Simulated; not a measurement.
# The potential step between two gates: 1T-SnS2 bilayer, AA

Two oppositely charged gates put a neutral stack in a displacement field D. The voltage between them is D/ε₀ times an electrical distance, shorter than the real one because the stack screens.

Set-up. Plane waves with PAW datasets (the program's set soft_1), PBE-D3(BJ); isolated slab, charged sheets 5 Å from the outer atoms behind model barriers, atoms held. Voltages count from the uncharged case.

| run | D/ε₀ (V/nm) | step in an electron's potential, upper less lower gate (eV) |
| --- | --- | --- |
| run 1 | −1.810 | −1.642 |
| run 2 | 0.000 | 0.000 |
| run 3 | 0.905 | 0.821 |
| run 4 | 1.810 | 1.642 |
| run 5 | 2.714 | 2.462 |
| run 6 | 3.619 | ? |

**Question.** What value belongs in the row marked “?”, and how far can the other rows tell?

A least-squares line through the 5 rows shown has slope 0.9072 and intercept 0.0000; no row lies more than 0.001 eV off it. The size of the slope, 0.907 nm, is the electrical distance; the sheets are 1.878 nm apart, and screening reaches beyond the outer atoms. At 3.619 it gives 0.9072 × 3.619 + 0.0000 = 3.283 eV, beyond the rows fitted. Rounding and scatter of the rows alone allow about ±0.001 eV there.

The run itself gives 3.281 eV: a miss of −0.002 eV, or 0.1 % of the value. Screening stays linear to within 1 % over this range.

Caveats: The gates are model sheets, not atoms.

Measured cost of this study's runs, whether or not they are used above (PBE-D3(BJ), SnS2, 6 atoms, cutoff 420 eV), all on 4 threads of Intel Xeon Platinum 8488C (Sapphire Rapids), shared host:

| run | k-mesh | runs | wall time |
| --- | --- | --- | --- |
| cell relaxation | 12×12×1 | 1 | 50 s |
| SCF, bands and DOS | 24×24×1 | 3 | 52 to 58 s each |
| SCF and bands | 24×24×1 | 3 | 51 to 55 s each |
